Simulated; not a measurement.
# O on Hf(0001): change of the work function

Wanted: Δφ(θ) for O/Hf(0001), starting from the fcc site.

Program: an electronic-structure code. Level of theory: plane-wave DFT, PBE, built-in PAW, in the first sound run; inputs show where later runs differ. Results are calculated unless marked as measured.

### 1. Starting point

The cell holds 4 atoms: 4 Hf. Its edges and angles: a = 3.200 Å, b = 3.200 Å, c = 25.594 Å, α = 90.0°, β = 90.0°, γ = 60.0°. Vacuum lies along c.

### 2. The clean slab

The bare slab comes first, as the zero from which every change is counted. The two lowest layers are held at bulk places and the upper ones relax. The dipole correction removes the false field that a one-sided slab makes across the periodic vacuum, so each face gets a flat vacuum level of its own.

input.yaml

```yaml
crystal:
  lattice:
    - [3.2, 0.0, 0.0]
    - [1.6, 2.7712812921, 0.0]
    - [0.0, 0.0, 25.5936]
  atoms:
    - { symbol: Hf, position: [0.6666666667, 0.6666666667, 0.3516504126] }
    - { symbol: Hf, position: [0.0, 0.0, 0.4505501375] }
    - { symbol: Hf, position: [0.6666666667, 0.6666666667, 0.5494498625] }
    - { symbol: Hf, position: [0.0, 0.0, 0.6483495874] }
kpoints:
  mp_grid: { grid: [11, 11, 1] }
hamiltonian:
  xc: pbe
scf:
  occupations: { method: fermi_dirac, width: 0.1 }
  convergence: { dr2_threshold: 1.0e-08 }
efield:
  axis: 3
  dipole_correction: true
  ramp_position: 0.97
  ramp_width: 0.06
relax:
  f_tol: 0.02
  max_steps: 60
  constraints: [{ sites: [0, 1] }]
output:
  write_potential: true
  write_density: true
  volumetric_format: npy
```

Started as:

```bash
> dft run input.yaml --threads 4 --pin off --max-ram 12288MiB --backend cpu --events-out ev --progress --plain --runs-dir out
```

Numbers of over 12 decimals in the logs are rounded to 6 here.

The program printed:

```text
Engine: dft, aarch64-unknown-linux-gnu
Pseudopotentials: kind: paw
Pseudopotential: Hf, paw, valence charge 26, recommended cutoff 420 eV (normal), Hf.paw
Functional definition: PBE
  parameter kappa = 0.804
  parameter beta = 0.066725
  exchange = pbe_x(kappa = kappa, mu = beta*pi^2/3)
  correlation = pbe_c(beta = beta)
Crystal: 4 atoms, lattice volume = 226.967 Å³
Basis set: ecut = 420 eV, 4501 PW (Γ), exchange–correlation on 48×48×360 points (8 copies of the dense FFT grid, shifted against one another)
Bands: 63, of which v1, the nominal top of the filled ones, is band 52 counted from 1 (51 counted from 0)
Symmetry: 6 space group operations
k-points: 16 of 121 (time reversal used)
Non-local potential: Hf, projectors of the file, l = 0: 3, l = 1: 2, l = 2: 2, l = 3: 3
PAW form: soft (Blöchl's): semilocal exchange-correlation on the pseudo side does not see the compensation charge
PAW one-centre angular grid: Hf, 590 points (default); XC on 64 Gauss nodes
Initial density: superposition of atomic densities (neutral atoms: chi_scale 0, normalization atom), corrected by the library's trained network
Initial wavefunctions: pseudopotential atomic-orbital guess
Functional: x = pbe(κ = 0.804, μ = 0.219515), c = pbe(β = 0.066725)
SCF iter   1: F=—  HF=-62883.574451 eV  |F-HF|=—  |Δ(HF+E_count)|=         —  Δρ=6.82e-3  dr2=2.39e0  ethr=1.77e-3  p=0.000 e·Å  D=2.71e-14 V/Å  ΔV_dip=-0.00 eV  dr2_dipole=3.80e-8  V_vac-E_F(+/−)=4.47/4.47 eV  ⟨swp⟩=5.6  Hψ=3317  notcnv=0
efield: sawtooth ramp at fractional position 0.9700 (set: `efield.ramp_position`, or a place that a band, a saddle search or an elastic batch's reference lends), width 0.0600; the density the first Hamiltonian is built on has a dipole p = 0.000 e·Å; the dipole correction subtracts the counter field D = 2.71e-14 V/Å, which shifts the + side's vacuum level by -0.00 eV against the − side's; the planar-averaged density in the ramp window peaks in size at 2.6e-5 e/Å³
preconditioner: auto → LDOS  [metal: Δε(μ)=0.006 eV  Ē_g=17.072 eV  σ=0.100 eV  W_gap=0.01  n_scr=60 (ndim 8)  ℏωp=24.1 eV  f_vac=0.553  D(μ)=6.17/eV (n_scr^D=18)  β→1.0]
SCF iter   2: F=—  HF=-62883.514087 eV  |F-HF|=—  |Δ(HF+E_count)|=   6.04e-2  Δρ=2.19e-3  dr2=7.60e-2  ethr=1.77e-3  p=0.000 e·Å  D=1.47e-5 V/Å  ΔV_dip=-0.00 eV  dr2_dipole=6.72e-12  V_vac-E_F(+/−)=4.34/4.34 eV  ⟨swp⟩=2.0  Hψ=1289  notcnv=0  defer=5
SCF iter   3: F=—  HF=-62883.510501 eV  |F-HF|=—  |Δ(HF+E_count)|=   3.59e-3  Δρ=1.22e-3  dr2=1.60e-2  ethr=7.30e-5  p=0.000 e·Å  D=4.09e-6 V/Å  ΔV_dip=-0.00 eV  dr2_dipole=1.49e-7  V_vac-E_F(+/−)=4.38/4.38 eV  ⟨swp⟩=2.0  Hψ=1942  notcnv=0  defer=5
SCF iter   4: F=—  HF=-62883.509399 eV  |F-HF|=—  |Δ(HF+E_count)|=   1.10e-3  Δρ=2.67e-4  dr2=6.74e-4  ethr=1.53e-5  p=0.000 e·Å  D=3.10e-6 V/Å  ΔV_dip=-0.00 eV  dr2_dipole=4.74e-10  V_vac-E_F(+/−)=4.37/4.37 eV  ⟨swp⟩=2.0  Hψ=1672  notcnv=0  defer=5
SCF iter   5: F=—  HF=-62883.509536 eV  |F-HF|=—  |Δ(HF+E_count)|=   1.37e-4  Δρ=1.05e-4  dr2=3.85e-5  ethr=6.48e-7  p=0.000 e·Å  D=1.83e-6 V/Å  ΔV_dip=-0.00 eV  dr2_dipole=8.20e-9  V_vac-E_F(+/−)=4.36/4.36 eV  ⟨swp⟩=2.1  Hψ=1291  notcnv=0  defer=5
SCF iter   6: F=—  HF=-62883.509596 eV  |F-HF|=—  |Δ(HF+E_count)|=   6.07e-5  Δρ=4.11e-5  dr2=4.31e-6  ethr=3.70e-8  p=0.000 e·Å  D=1.04e-6 V/Å  ΔV_dip=-0.00 eV  dr2_dipole=9.00e-9  V_vac-E_F(+/−)=4.36/4.36 eV  ⟨swp⟩=2.1  Hψ=1718  notcnv=0  defer=5
SCF iter   7: F=—  HF=-62883.509464 eV  |F-HF|=—  |Δ(HF+E_count)|=   1.33e-4  Δρ=1.45e-5  dr2=7.16e-7  ethr=4.14e-9  p=0.000 e·Å  D=5.70e-7 V/Å  ΔV_dip=-0.00 eV  dr2_dipole=1.07e-9  V_vac-E_F(+/−)=4.36/4.36 eV  ⟨swp⟩=2.2  Hψ=1800  notcnv=0  defer=5
SCF iter   8: F=—  HF=-62883.509465 eV  |F-HF|=—  |Δ(HF+E_count)|=   1.42e-6  Δρ=6.17e-6  dr2=9.05e-8  ethr=6.89e-10  p=0.000 e·Å  D=3.16e-7 V/Å  ΔV_dip=-0.00 eV  dr2_dipole=1.78e-10  V_vac-E_F(+/−)=4.36/4.36 eV  ⟨swp⟩=2.2  Hψ=1740  notcnv=0  defer=5
SCF iter   9: F=-62883.509465 eV  HF=-62883.509465 eV  |F-HF|=6.24e-8  |Δ(HF+E_count)|=   2.83e-7  Δρ=1.96e-6  dr2=9.71e-9  ethr=9.62e-12  p=0.000 e·Å  D=1.95e-7 V/Å  ΔV_dip=-0.00 eV  dr2_dipole=3.06e-13  V_vac-E_F(+/−)=4.36/4.36 eV  ⟨swp⟩=8.9  Hψ=8813  notcnv=0
SCF 1 converged in 9 iterations: F = -62883.509465 eV  dr2 = 9.71e-9
  greatest PAW one-centre occupation: 0.999 electrons in one spin orbital (limit 2), on the Hf atom at site 0 (counted from 0), in its partial waves of l = 0
relax step   1: F+E_penalty+E_count = -62883.50946546 eV  Δ(F+E_penalty+E_count) = +0.000e0 eV  max|allowed force component| = 8.358e-1 eV/Å  Δτ_max = 0.0000 Å  (9 SCF iters, accepted)
Initial density: handed on by an earlier stage of this run
Initial wavefunctions: those handed on with the density
SCF iter   1: F=—  HF=-62883.673848 eV  |F-HF|=—  |Δ(HF+E_count)|=         —  Δρ=9.47e-3  dr2=3.44e0  ethr=3.10e-3  p=0.000 e·Å  D=1.96e-7 V/Å  ΔV_dip=-0.00 eV  dr2_dipole=7.16e-1  V_vac-E_F(+/−)=4.38/4.38 eV  ⟨swp⟩=4.1  Hψ=2096  notcnv=0  defer=4
efield: sawtooth ramp at fractional position 0.9700 (set: `efield.ramp_position`, or a place that a band, a saddle search or an elastic batch's reference lends), width 0.0600; the density the first Hamiltonian is built on has a dipole p = 0.000 e·Å; the dipole correction subtracts the counter field D = 1.96e-7 V/Å, which shifts the + side's vacuum level by -0.00 eV against the − side's; the planar-averaged density in the ramp window peaks in size at 1.4e-7 e/Å³
preconditioner: auto → LDOS  [metal: Δε(μ)=0.022 eV  Ē_g=17.085 eV  σ=0.100 eV  W_gap=0.05  n_scr=60 (ndim 8)  ℏωp=24.1 eV  f_vac=0.556  D(μ)=5.09/eV (n_scr^D=16)  β→1.0]
SCF iter   2: F=—  HF=-62883.541879 eV  |F-HF|=—  |Δ(HF+E_count)|=   1.32e-1  Δρ=6.16e-3  dr2=4.56e-1  ethr=3.10e-3  p=0.010 e·Å  D=7.86e-3 V/Å  ΔV_dip=-0.20 eV  dr2_dipole=2.07e-2  V_vac-E_F(+/−)=4.17/4.37 eV  ⟨swp⟩=2.6  Hψ=1453  notcnv=0  defer=8
SCF iter   3: F=—  HF=-62883.509827 eV  |F-HF|=—  |Δ(HF+E_count)|=   3.21e-2  Δρ=2.74e-3  dr2=4.58e-2  ethr=4.38e-4  p=0.006 e·Å  D=4.73e-3 V/Å  ΔV_dip=-0.12 eV  dr2_dipole=2.12e-6  V_vac-E_F(+/−)=4.26/4.38 eV  ⟨swp⟩=3.1  Hψ=2017  notcnv=0  defer=8
SCF iter   4: F=—  HF=-62883.501319 eV  |F-HF|=—  |Δ(HF+E_count)|=   8.51e-3  Δρ=6.01e-4  dr2=1.43e-3  ethr=4.40e-5  p=0.007 e·Å  D=5.80e-3 V/Å  ΔV_dip=-0.15 eV  dr2_dipole=7.90e-7  V_vac-E_F(+/−)=4.23/4.38 eV  ⟨swp⟩=2.0  Hψ=1900  notcnv=0  defer=8
[...]
SCF iter   5: F=—  HF=-62883.571178 eV  |F-HF|=—  |Δ(HF+E_count)|=   1.65e-5  Δρ=1.70e-4  dr2=1.55e-4  ethr=1.05e-6  p=0.003 e·Å  D=2.09e-3 V/Å  ΔV_dip=-0.05 eV  dr2_dipole=1.65e-5  V_vac-E_F(+/−)=4.33/4.38 eV  ⟨swp⟩=2.0  Hψ=1542  notcnv=0  defer=7
SCF iter   6: F=—  HF=-62883.571181 eV  |F-HF|=—  |Δ(HF+E_count)|=   3.58e-6  Δρ=5.09e-5  dr2=1.40e-5  ethr=1.49e-7  p=0.002 e·Å  D=1.74e-3 V/Å  ΔV_dip=-0.04 eV  dr2_dipole=6.27e-6  V_vac-E_F(+/−)=4.33/4.38 eV  ⟨swp⟩=2.0  Hψ=1827  notcnv=0  defer=7
SCF iter   7: F=—  HF=-62883.571177 eV  |F-HF|=—  |Δ(HF+E_count)|=   4.82e-6  Δρ=1.67e-5  dr2=6.21e-7  ethr=1.34e-8  p=0.002 e·Å  D=1.60e-3 V/Å  ΔV_dip=-0.04 eV  dr2_dipole=4.51e-8  V_vac-E_F(+/−)=4.34/4.38 eV  ⟨swp⟩=2.0  Hψ=1860  notcnv=0  defer=7
SCF iter   8: F=—  HF=-62883.571047 eV  |F-HF|=—  |Δ(HF+E_count)|=   1.29e-4  Δρ=6.23e-6  dr2=3.42e-7  ethr=5.97e-10  p=0.002 e·Å  D=1.53e-3 V/Å  ΔV_dip=-0.04 eV  dr2_dipole=1.03e-7  V_vac-E_F(+/−)=4.34/4.38 eV  ⟨swp⟩=2.2  Hψ=1824  notcnv=0  defer=7
SCF iter   9: F=—  HF=-62883.571047 eV  |F-HF|=—  |Δ(HF+E_count)|=   1.20e-7  Δρ=2.08e-6  dr2=4.57e-8  ethr=3.29e-10  p=0.002 e·Å  D=1.51e-3 V/Å  ΔV_dip=-0.04 eV  dr2_dipole=1.22e-8  V_vac-E_F(+/−)=4.34/4.38 eV  ⟨swp⟩=2.8  Hψ=1691  notcnv=0  defer=7
SCF iter  10: F=—  HF=-62883.571047 eV  |F-HF|=—  |Δ(HF+E_count)|=   2.08e-8  Δρ=8.35e-7  dr2=1.42e-8  ethr=9.62e-12  p=0.002 e·Å  D=1.50e-3 V/Å  ΔV_dip=-0.04 eV  dr2_dipole=4.76e-9  V_vac-E_F(+/−)=4.34/4.38 eV  ⟨swp⟩=10.4  Hψ=8238  notcnv=0
SCF iter  11: F=-62883.571047 eV  HF=-62883.571047 eV  |F-HF|=4.37e-11  |Δ(HF+E_count)|=   3.46e-9  Δρ=3.42e-7  dr2=1.06e-9  ethr=9.62e-12  p=0.002 e·Å  D=1.49e-3 V/Å  ΔV_dip=-0.04 eV  dr2_dipole=1.58e-10  V_vac-E_F(+/−)=4.34/4.38 eV  ⟨swp⟩=9.3  Hψ=7178  notcnv=0
SCF 3 converged in 11 iterations: F = -62883.571047 eV  dr2 = 1.06e-9
relax step   3: F+E_penalty+E_count = -62883.57104734 eV  Δ(F+E_penalty+E_count) = -6.158e-2 eV  max|allowed force component| = 1.698e-1 eV/Å  Δτ_max = 0.0942 Å  (11 SCF iters, accepted)
[...]
relax step   4: F+E_penalty+E_count = -62883.57293000 eV  Δ(F+E_penalty+E_count) = -1.883e-3 eV  max|allowed force component| = 5.017e-2 eV/Å  Δτ_max = 0.0184 Å  (8 SCF iters, accepted)
SCF iter   1: F=—  HF=-62883.573446 eV  |F-HF|=—  |Δ(HF+E_count)|=         —  Δρ=3.48e-4  dr2=2.57e-3  ethr=4.20e-5  p=0.003 e·Å  D=2.28e-3 V/Å  ΔV_dip=-0.06 eV  dr2_dipole=4.50e-5  V_vac-E_F(+/−)=4.32/4.38 eV  ⟨swp⟩=2.0  Hψ=1415  notcnv=0  defer=8
efield: sawtooth ramp at fractional position 0.9700 (set: `efield.ramp_position`, or a place that a band, a saddle search or an elastic batch's reference lends), width 0.0600; the density the first Hamiltonian is built on has a dipole p = 0.003 e·Å; the dipole correction subtracts the counter field D = 2.28e-3 V/Å, which shifts the + side's vacuum level by -0.06 eV against the − side's; the planar-averaged density in the ramp window peaks in size at 1.6e-7 e/Å³
preconditioner: auto → LDOS  [metal: Δε(μ)=0.044 eV  Ē_g=17.042 eV  σ=0.100 eV  W_gap=0.11  n_scr=60 (ndim 8)  ℏωp=24.1 eV  f_vac=0.554  D(μ)=5.60/eV (n_scr^D=16)  β→1.0]
SCF iter   2: F=—  HF=-62883.573309 eV  |F-HF|=—  |Δ(HF+E_count)|=   1.36e-4  Δρ=1.90e-4  dr2=4.66e-4  ethr=2.47e-6  p=0.002 e·Å  D=1.91e-3 V/Å  ΔV_dip=-0.05 eV  dr2_dipole=4.68e-7  V_vac-E_F(+/−)=4.33/4.38 eV  ⟨swp⟩=2.0  Hψ=1285  notcnv=0  defer=8
SCF iter   3: F=—  HF=-62883.573290 eV  |F-HF|=—  |Δ(HF+E_count)|=   1.98e-5  Δρ=8.00e-5  dr2=3.31e-5  ethr=4.48e-7  p=0.003 e·Å  D=2.07e-3 V/Å  ΔV_dip=-0.05 eV  dr2_dipole=2.71e-7  V_vac-E_F(+/−)=4.33/4.38 eV  ⟨swp⟩=2.0  Hψ=1759  notcnv=0  defer=8
SCF iter   4: F=—  HF=-62883.573284 eV  |F-HF|=—  |Δ(HF+E_count)|=   5.58e-6  Δρ=2.39e-5  dr2=6.60e-6  ethr=3.18e-8  p=0.003 e·Å  D=2.05e-3 V/Å  ΔV_dip=-0.05 eV  dr2_dipole=2.25e-6  V_vac-E_F(+/−)=4.33/4.38 eV  ⟨swp⟩=2.1  Hψ=1761  notcnv=0  defer=8
SCF iter   5: F=—  HF=-62883.573153 eV  |F-HF|=—  |Δ(HF+E_count)|=   1.31e-4  Δρ=8.23e-6  dr2=2.49e-7  ethr=6.35e-9  p=0.003 e·Å  D=2.05e-3 V/Å  ΔV_dip=-0.05 eV  dr2_dipole=6.25e-9  V_vac-E_F(+/−)=4.33/4.38 eV  ⟨swp⟩=2.0  Hψ=1433  notcnv=0  defer=8
SCF iter   6: F=—  HF=-62883.573153 eV  |F-HF|=—  |Δ(HF+E_count)|=   8.31e-8  Δρ=2.82e-6  dr2=4.08e-8  ethr=2.39e-10  p=0.003 e·Å  D=2.06e-3 V/Å  ΔV_dip=-0.05 eV  dr2_dipole=3.60e-9  V_vac-E_F(+/−)=4.33/4.38 eV  ⟨swp⟩=2.0  Hψ=1796  notcnv=0  defer=8
SCF iter   7: F=-62883.573153 eV  HF=-62883.573153 eV  |F-HF|=2.45e-9  |Δ(HF+E_count)|=   3.07e-8  Δρ=1.25e-6  dr2=9.52e-9  ethr=9.62e-12  p=0.003 e·Å  D=2.07e-3 V/Å  ΔV_dip=-0.05 eV  dr2_dipole=3.11e-10  V_vac-E_F(+/−)=4.33/4.38 eV  ⟨swp⟩=10.7  Hψ=8282  notcnv=0
SCF 5 converged in 7 iterations: F = -62883.573153 eV  dr2 = 9.52e-9
relax step   5: F+E_penalty+E_count = -62883.57315347 eV  Δ(F+E_penalty+E_count) = -2.235e-4 eV  max|allowed force component| = 1.351e-3 eV/Å  Δτ_max = 0.0095 Å  (7 SCF iters, accepted)
NSCF: frozen V_eff on 16 k-points
the band table was solved once a step of the walk had ended and its energy, with any forces and stress, was formed, with the checks that follow a solve (4425 applications of the Hamiltonian). They found nothing against the state; the energy, forces and stress were not computed again (output.eigenvalues in the input reference)
SCF converged after 7 iterations
Free energy (F): -62883.573153 eV
Harris-Foulkes:  -62883.573153 eV  (|F-HF|=2.45e-9)
Internal energy: -62883.389085 eV  (E = F + TS)
E sigma→0 (E₀):  -62883.481119 eV
Entropy (-TS):   -0.184069 eV (-46.017 meV/atom)
Fermi energy:    5.323269 eV
Dipole field:    D = 0.002088 V/Å  (p = 0.002620 e·Å, saw-weighted, corrected)
Work function:   Φ+ = 4.3260 eV   Φ− = 4.3795 eV
Levels:          The Fermi level and band energies are counted from a zero that moves with the ramp; work functions are not
--- Per-component energies (eV) ---
  E_band       = -1375.169722
  E_kinetic    = 1692.834661
  E_local      = -197969.434281  (includes V_loc(G=0)·N_el)
  E_nonlocal   = -4977.790629
  E_hartree    = 97625.641455
  E_xc         = -1197.754589
  E_vxc        = -1061.048892  (∫ρ·V_xc dr)
  E_paw        = -27710.420930  (= ΣΔE_a)
  E_vpaw       = 5689.024388  (= ΣTr[D̂ρ^β])
  E_aug_tail   = -0.000005  (compensation charges beyond the density's cutoff)
  E_efield     = 0.000003  (sawtooth field / dipole correction)
  E_vefield    = -0.003802  (∫n·V_field dr)
  E_ewald      = 69653.535231
  E_smearing   = -0.184069  (= −TS)
  E_closure    = 0.000000  (closes the sum)
  Σ components = -62883.573153   (vs F -62883.573153, Δ=0.00e0)
--- Forces (eV/Å), atoms counted from 1 ---
  atom   1  Hf    -0.00000000     0.00000000     0.67142787
  atom   2  Hf     0.00000000    -0.00000000    -0.66923960
  atom   3  Hf     0.00000000     0.00000000    -0.00085089
  atom   4  Hf     0.00000000    -0.00000000    -0.00135071
  max |Σ_I F_I| component: 1.33e-5 eV/Å
--- Band table (eV; the first three rows and the last of 16) ---
  k-point 0: bands = [... 48 lower, 5.0669, 5.3452, 5.7511, 6.0529, 6.4006, 6.4006, 6.5016, 6.5016, ... 7 higher]
  k-point 1: bands = [... 48 lower, 4.9668, 5.2758, 5.5657, 5.9161, 6.1801, 6.2076, 6.5476, 6.5874, ... 7 higher]
  k-point 2: bands = [... 48 lower, 4.6142, 4.9242, 5.1115, 5.5013, 5.6469, 5.9879, 6.3497, 6.6234, ... 7 higher]
  k-point 15: bands = [... 48 lower, 3.9609, 4.3125, 4.4049, 5.1184, 5.2976, 5.5741, 5.5876, 5.7969, ... 7 higher]
--- Relaxed structure (5 steps of the walk, 4 accepted, 0 SCFs on fresh bases) ---
  F+E_penalty+E_count = -62883.57315347 eV   max|allowed force component| = 1.351e-3 eV/Å
  atoms:
    - { symbol: Hf, position: [0.666667, 0.666667, 0.3516504126] }
    - { symbol: Hf, position: [0.0, 0.0, 0.4505501375] }
    - { symbol: Hf, position: [0.666667, 0.666667, 0.553816] }
    - { symbol: Hf, position: [0, 0, 0.646723] }
```

Elapsed: 32 s, on 4 threads of Arm Neoverse V1, shared host; peak memory 0.69 GiB; 2 min of CPU time.

The steps of the relaxation:

```tsv
step	energy less that of the first step (eV)	largest force component (eV/Å)
1	0.0000	0.8358
2	0.0080	1.1587
3	-0.0616	0.1698
4	-0.0635	0.0502
5	-0.0637	0.0014
```

Relaxation step 2 was tried and not accepted.

The run keeps the 6 symmetry operations that it works with, so distortions that break them were not tested.

The atoms that moved most (Å):

```tsv
atom	dx	dy	dz	length
Hf3	0.000	0.000	0.112	0.112
Hf4	0.000	0.000	-0.042	0.042
```

Numbers from this step:

```yaml
energy_at_zero_smearing: -62883.4811 eV
work_function_upper_face: 4.326 eV
work_function_lower_face: 4.379 eV
dipole_along_the_normal: 0.002620 e·Å
step_between_the_vacuum_levels: -0.05345 eV
```

Running mean over 2.5312 Å of the planar mean; the ramp of the sawtooth is left out. Electron's electrostatic potential energy less the Fermi level against z:

```tsv
z (Å)	electron's electrostatic potential energy less the Fermi level (eV)
3.0	4.38
3.5	4.38
4.0	4.38
4.5	4.37
5.0	4.35
5.5	4.29
6.0	4.13
6.5	3.64
7.0	2.31
7.5	-0.565
8.0	-4.04
8.5	-6.60
9.0	-7.40
9.5	-7.41
10.0	-7.30
10.5	-7.25
11.0	-7.26
11.5	-7.25
12.0	-7.07
12.5	-6.73
13.0	-6.67
13.5	-6.89
14.0	-7.23
14.5	-7.58
15.0	-8.07
15.5	-8.21
16.0	-7.96
16.5	-7.55
17.0	-6.75
17.5	-4.39
18.0	-0.953
18.5	2.05
19.0	3.51
19.5	4.05
20.0	4.23
20.5	4.30
21.0	4.32
21.5	4.32
22.0	4.33
22.5	4.33
```

The relaxation took 5 steps and lowered the energy by 0.064 eV; the largest force on the free atoms ends at 0.0014 eV/Å.

The work function of the upper face is 4.33 eV.

(Continued in part 2 of 5.)

[Logs are printed without paths, hosts, clocks, repeated set-up lines and the standing remarks that a program may print on its own settings, such as how far it seeks lower states.]

[Hosts, paths, dates, database ids (printed as entryN), source tags and the programs' standing remarks are cut or masked in the printed files.]

[Maps of the electrostatic potential energy from the program leave out the sawtooth potential of an applied field or a dipole correction, so their vacuum need not be flat; planar profiles and work functions include it.]
